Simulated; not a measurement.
# Ga2SSe 3 layers, AB: gap against applied field, fitted and tested on a withheld row

System: Ga2SSe 3 layers, AB, 3 Se, 6 Ga and 3 S in the cell. Cell as run: a = 3.682, b = 3.682, c = 38.357 Å, angles 90.0, 90.0, 120.0°, 12 atoms. From the study “3-layer Ga2SSe (AB) in a perpendicular field”.

Method: plane-wave DFT, PBE-D3(BJ), built-in PAW; response to a field along the normal, atoms held. The program's warnings: xc potential rough in thin density. Semilocal functionals give gaps that are too small, and excitons are not included. Spin-orbit coupling is left out.

The smaller of the gaps on the path and on the k-mesh, counted as 0 under 0.03 eV.

Computed values, one withheld:

```tsv
applied field (V/Å)	gap (eV)
-0.25	1.5187
-0.03	1.4237
0	1.3856
0.03	1.3436
0.15	?
0.25	0.9562
```

Q: What gap should the row at applied field = 0.15 V/Å hold? Fit a suitable law to the other rows.

**Law.** A field shifts band edges to first order where they sit on different layers and to second order through mixing, so the gap is fitted as a parabola in the field. In symbols, E_g = c0 + c1 F + c2 F², with gap in eV.

**Fit.** Least squares on 5 rows gives c0 = 1.38572, c1 = -1.12798 and c2 = -2.37235.

```tsv
applied field (V/Å)	computed	fit	computed − fit
-0.25	1.5187	1.51944	-0.00074
-0.03	1.4237	1.41742	0.00628
0	1.3856	1.38572	-0.00012
0.03	1.3436	1.34975	-0.00615
0.25	0.9562	0.95545	0.00075
```

The linear term is -1.13 eV per V/Å and the quadratic one -2.37 eV per (V/Å)².

**Prediction.** At applied field = 0.15 V/Å the law predicts 1.16315 eV. The computed value is 1.1465 eV, 0.01665 below the prediction (1.4 % of it). The row lies between fitted rows, so this is an interpolation. The miss is 4.2 times the rms residual of the fit, 0.00396.

So the prediction fails: the law follows the fitted rows but not this one.

Wall times in the study that this comes from, which may hold more runs than are used here (PBE-D3(BJ), Ga2SeS, 12 atoms, k-mesh 18×18×1, cutoff 420 eV), all on 4 threads of Intel Xeon Platinum 8488C (Sapphire Rapids), shared host:

| run | runs | wall time |
| --- | --- | --- |
| SCF, bands and DOS | 2 | 96 s to 1.9 min each |
| SCF and bands | 4 | 78 to 86 s each |

[Logs are printed without paths, hosts, clocks, repeated set-up lines and the standing remarks that a program may print on its own settings, such as how far it seeks lower states.]

[Hosts, paths, dates, database ids (printed as entryN), source tags and the programs' standing remarks are cut or masked in the printed files.]

[Maps of the electrostatic potential energy from the program leave out the sawtooth potential of an applied field or a dipole correction, so their vacuum need not be flat; planar profiles and work functions include it.]
